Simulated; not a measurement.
**Structural relaxation of rutile SnO2, size series (48 atoms)**

Wanted: the relaxed structure of rutile SnO2, size series (48 atoms) and its electronic structure.

Method: Kohn-Sham DFT, r2SCAN, PAW (set soft_2), plane waves.

**1. The structure**

The cell holds 48 atoms: 16 Sn and 32 O. Its edges and angles: a = 9.474 Å, b = 9.474 Å, c = 6.372 Å, α = 90.0°, β = 90.0°, γ = 90.0°. It derives from SnO2 (rutile), repeated 2×2×2. Rutile SnO2 (cell 4.737, 4.737, 3.186, 90, 90, 90), 2 x 2 x 2 conventional cells; ideal positions.

**2. Single point at the start**

A single point comes first, to see the forces before anything moves.

input.yaml

```yaml
crystal:
  lattice:
    - [9.474, 0.0, 0.0]
    - [0.0, 9.474, 0.0]
    - [0.0, 0.0, 6.372]
  atoms:
    - { symbol: Sn, position: [0.0, 0.0, 0.0] }
    - { symbol: Sn, position: [0.25, 0.25, 0.25] }
    - { symbol: O, position: [0.1535, 0.1535, 0.0] }
    - { symbol: O, position: [0.3465, 0.3465, 0.0] }
    [... 38 atom lines left out ...]
    - { symbol: Sn, position: [0.5, 0.5, 0.5] }
    - { symbol: Sn, position: [0.75, 0.75, 0.75] }
    - { symbol: O, position: [0.6535, 0.6535, 0.5] }
    - { symbol: O, position: [0.8465, 0.8465, 0.5] }
    - { symbol: O, position: [0.5965, 0.9035, 0.75] }
    - { symbol: O, position: [0.9035, 0.5965, 0.75] }
kpoints:
  mp_grid: { grid: [1, 1, 2] }
hamiltonian:
  xc: r2scan
scf:
  occupations: { method: gaussian, width: 0.05 }
output:
  forces: true
  stress: true
  populations: true
  dos:
    method: { smearing: { sigma: 0.08 } }
    de: 0.1
    projected: { site_lists: { O: [O], Sn: [Sn] } }
  eigenvalues: true
```

Started as:

```
$ dft run input.yaml --threads 4 --pin off --max-ram 8192MiB --backend cpu --events-out ev --progress --plain --runs-dir out
```

Elapsed: 17 s, on 4 threads of Arm Neoverse V2, shared host; peak memory 2.6 GiB.

Read from the output:

```yaml
free_energy: -114819.0567 eV
free_energy_per_atom: -2392.0637 eV/atom
scf_cycles: 8
pressure: 3.253 GPa
r_m_s_force_component: 0.09899 eV/Å
longest_force: 0.21 eV/Å
fermi_energy: 10.08 eV
spacing_of_highest_filled_and_lowest_empty_level: 1.958 eV
spilling_of_the_projection: 0.005429
```

The r.m.s. force component of 0.099 eV/Å and the pressure of 3.3 GPa set the starting point.

Length of the force by element:

```csv
element,coordination,atoms,mean length of the force (eV/Å),spread,least,most
O,all,32,0.21,0,0.21,0.21
Sn,all,16,0,0,0,0
```

**3. Relaxation**

With the cell held, the atoms are moved downhill towards a nearby minimum.

input.yaml, the sections that differ from step 2:

```yaml
output:
  forces: true
relax:
  f_tol: 0.05
  max_steps: 200
# crystal, kpoints, hamiltonian, scf: as in step 2
```

Elapsed: 22 s, on 4 threads; peak memory 2.6 GiB.

The steps of the relaxation:

```csv
step,energy less that of the first step (eV),largest force component (eV/Å)
1,0.0000,0.1485
2,-0.0268,0.0382
```

The relaxation changed the energy by -0.559 meV/atom, and atoms moved by 0.005 Å r.m.s., 0.006 Å at most.

**4. Local order after relaxation**

Bonds before and after, by the cutoffs listed below:

```csv
pair,bonds before,bonds after,mean before (Å),mean after (Å),spread before (Å),spread after (Å)
O-Sn,96,96,2.053,2.054,0.002,0.003
```

Density 7.00 g/cm³, 11.92 Å³ an atom.

Pair distribution functions g(r), in bins of 0.2 Å:

| r (Å) | total | O-O | O-Sn | Sn-Sn |
| --- | --- | --- | --- | --- |
| 2.00 | 4.41 | 0.00 | 9.90 | 0.00 |
| 2.20 | 0.00 | 0.00 | 0.00 | 0.00 |
| 2.40 | 0.00 | 0.00 | 0.00 | 0.00 |
| 2.60 | 0.48 | 1.07 | 0.00 | 0.00 |
| 2.80 | 0.00 | 0.00 | 0.00 | 0.00 |
| 3.00 | 2.96 | 6.65 | 0.00 | 0.00 |
| 3.20 | 0.94 | 1.41 | 0.00 | 2.82 |
| 3.40 | 0.54 | 1.21 | 0.00 | 0.00 |
| 3.60 | 0.99 | 0.00 | 2.23 | 0.00 |
| 3.80 | 1.80 | 0.00 | 2.00 | 8.20 |
| 4.00 | 0.00 | 0.00 | 0.00 | 0.00 |
| 4.20 | 1.97 | 1.25 | 3.19 | 0.00 |
| 4.40 | 0.00 | 0.00 | 0.00 | 0.00 |
| 4.60 | 0.88 | 1.30 | 0.67 | 0.00 |
| 4.80 | 1.94 | 1.27 | 2.44 | 2.55 |
| 5.00 | 1.49 | 2.21 | 1.15 | 0.00 |
| 5.20 | 0.24 | 0.53 | 0.00 | 0.00 |
| 5.40 | 0.88 | 1.97 | 0.00 | 0.00 |
| 5.60 | 0.80 | 0.00 | 1.80 | 0.00 |
| 5.80 | 1.53 | 1.74 | 0.00 | 6.83 |
| 6.00 | 1.43 | 1.59 | 1.62 | 0.00 |
| 6.20 | 0.67 | 0.00 | 1.49 | 0.00 |
| 6.40 | 0.55 | 0.35 | 0.70 | 0.70 |
| 6.60 | 0.71 | 0.64 | 0.64 | 1.27 |
| 6.80 | 0.82 | 1.84 | 0.00 | 0.00 |
| 7.00 | 0.77 | 0.00 | 1.73 | 0.00 |
| 7.20 | 1.10 | 0.82 | 1.67 | 0.00 |
| 7.40 | 2.54 | 3.11 | 2.08 | 2.06 |

Bonds by pair of elements; cutoffs follow the first minimum of g(r), held within bounds set by covalent radii, and pairs that aren't listed don't count as bonded:

```
pair A-B  cutoff (Å)  bonds  mean length (Å)  spread (Å)  shortest (Å)  B about A  A about B
    O-Sn        2.48     96             2.05       0.003          2.05          3          6
```

How many atoms have how many bonded neighbours:

```csv
element,mean,3,6
O,3,32,0
Sn,6,0,16
```

Bond angles (no mean is given where the spread exceeds 20°):

```
  angle  count  mean (°)  spread (°)
 O-Sn-O    240         -           -
Sn-O-Sn     96       120          13
```

Rings of the network by King's shortest-path rule, up to 12 atoms, one path for each pair of neighbours; H, halogens, alkali and alkaline-earth atoms are left out, and the last column divides by all other atoms, bonded or not:

```
ring size (atoms)  rings  per network atom
                4     16             0.333
                6     64              1.33
                8     43             0.896
```

By these cutoffs all O atoms have 3 and all Sn atoms have 6 bonded neighbours. Rings of 6 atoms are the most common (52 % of those counted); sizes run from 4 to 8.

**5. Single point at the relaxed geometry**

The electronic structure is read at the final geometry, in a run of its own.

input.yaml

```yaml
crystal:
  lattice:
    - [9.474, 0.0, 0.0]
    - [0.0, 9.474, 0.0]
    - [0.0, 0.0, 6.372]
  atoms:
    - { symbol: Sn, position: [0.0, 1.0, 0.0] }
    - { symbol: Sn, position: [0.25, 0.25, 0.25] }
    - { symbol: O, position: [0.15303, 0.15303, 0.0] }
    - { symbol: O, position: [0.34697, 0.34697, 1.0] }
    [... 38 atom lines left out ...]
    - { symbol: Sn, position: [0.5, 0.5, 0.5] }
    - { symbol: Sn, position: [0.75, 0.75, 0.75] }
    - { symbol: O, position: [0.65303, 0.65303, 0.5] }
    - { symbol: O, position: [0.84697, 0.84697, 0.5] }
    - { symbol: O, position: [0.59697, 0.90303, 0.75] }
    - { symbol: O, position: [0.90303, 0.59697, 0.75] }
kpoints:
  mp_grid: { grid: [1, 1, 2] }
hamiltonian:
  xc: r2scan
scf:
  occupations: { method: gaussian, width: 0.05 }
output:
  forces: true
  stress: true
  populations: true
  dos:
    method: { smearing: { sigma: 0.08 } }
    de: 0.1
    projected: { site_lists: { O: [O], Sn: [Sn] } }
  eigenvalues: true
  write_density: true
  write_potential: true
  volumetric_format: npy
  elf: true
```

It took 18 s on 4 threads; peak memory 2.6 GiB.

Read from the output:

- free energy: -114819.0835 eV
- free energy per atom: -2392.0642 eV/atom
- SCF cycles: 7
- pressure: 3.028 GPa
- r.m.s. force component: 0.02623 eV/Å
- longest force: 0.05563 eV/Å
- Fermi energy: 10.07 eV
- gap (highest filled to lowest empty level): 1.938 eV
- spilling of the projection: 0.005424

Length of the force by element:

```csv
element,coordination,atoms,mean length of the force (eV/Å),spread,least,most
O,all,32,0.0556,0,0.0556,0.0556
Sn,all,16,0,0,0,0
```

Löwdin charges by element (they lack the spilled electrons, 0.047 e an atom on average):

```
element  coordination  atoms  mean charge (e)  spread   least    most
      O           all     32           -0.855       0  -0.855  -0.855
     Sn           all     16             1.85       0    1.85    1.85
```

Density of states as counts of states in windows of 1 eV (from the Fermi level), total and the larger projections:

```csv
from (eV),to (eV),total,O p,Sn s,Sn p,O s
-18,-17,22.3,0.2,0.3,1.3,15.5
-17,-16,0.8,0.0,0.0,0.0,0.5
-16,-10,0.0,0.0,0.0,0.0,0.0
-10,-9,1.8,1.0,0.6,0.0,0.1
-9,-8,5.0,3.0,1.8,0.2,0.0
-8,-7,20.2,12.5,5.6,0.8,1.0
-7,-6,10.5,7.5,0.6,1.8,0.4
-6,-5,16.9,12.9,0.6,2.9,0.2
-5,-4,30.1,24.4,0.0,4.4,0.7
-4,-3,25.4,21.7,0.4,2.0,0.7
-3,-2,43.0,40.9,0.1,0.6,0.2
-2,-1,38.4,37.6,0.0,0.2,0.0
-1,0,0.8,0.8,0.0,0.0,0.0
0,1,0.6,0.0,0.4,0.0,0.2
1,2,0.4,0.0,0.3,0.0,0.1
2,3,0.0,0.0,0.0,0.0,0.0
3,4,2.0,0.6,0.9,0.1,0.4
4,5,10.5,2.9,5.0,1.0,1.3
```

The curve was stored every 0.10 eV, coarse against its broadening of 0.08 eV, so these counts are rough.

Between -23 and -18 eV lie 201 more states.

The levels nearest the highest filled one (over half full), pooled over k-points and spins:

| level less the highest filled one (eV) | occupation |
| --- | --- |
| -0.627 | 2 |
| -0.627 | 2 |
| -0.627 | 2 |
| -0.515 | 2 |
| -0.515 | 2 |
| 0 | 2 |
| 1.94 | 0 |
| 4.51 | 0 |
| 4.51 | 0 |
| 5.15 | 0 |
| 5.15 | 0 |
| 5.15 | 0 |

Mean Löwdin charges: O -0.85, Sn +1.85 e (they miss 0.54 % of the electrons, so they add up to more than the cell's charge). The largest share in the top eV of filled states is O p (99 % of the projected weight), and in the lowest eV of empty states Sn s (67 % of the projected weight).

**6. Summary of results**

| Item | Value |
| --- | --- |
| energy change in the relaxation | -0.559 meV/atom |
| r.m.s. displacement | 0.005 Å |
| largest displacement | 0.006 Å |
| free energy per atom | -2392.0642 eV/atom |
| density | 7.001 g/cm³ |
| pressure | 3.028 GPa |
| r.m.s. force component | 0.02623 eV/Å |
| gap (highest filled to lowest empty level) | 1.938 eV |
| wall time of the 3 DFT runs | 57 s |

In words: Relaxation lowers the energy by 0.559 meV/atom and moves atoms by 0.005 Å r.m.s.; the r.m.s. force component goes from 0.099 to 0.026 eV/Å, the pressure goes from 3.3 to 3.0 GPa, and the gap from 1.96 to 1.94 eV. By the final cutoffs no bond was broken or made. From the first step to the last the energy fell by 0.027 eV, and the largest move was 0.006 Å (O4, with 31 other atoms within 2 % of it). Counting bonds as in the table, all O atoms have 3 and all Sn atoms have 6 bonded neighbours. The highest filled and lowest empty levels differ by 1.94 eV on the run's k-points; the mesh holds the band edges only if they fold onto it, so the gap at this level can be narrower or closed, while semilocal functionals tend to narrow gaps against experiment.

Caveats: The pressure of 3.0 GPa means that a free cell would grow at this level.

[Logs are printed without paths, hosts, clocks, repeated set-up lines and the standing remarks that a program may print on its own settings, such as how far it seeks lower states.]

[Hosts, paths, dates, database ids (printed as entryN), source tags and the programs' standing remarks are cut or masked in the printed files.]
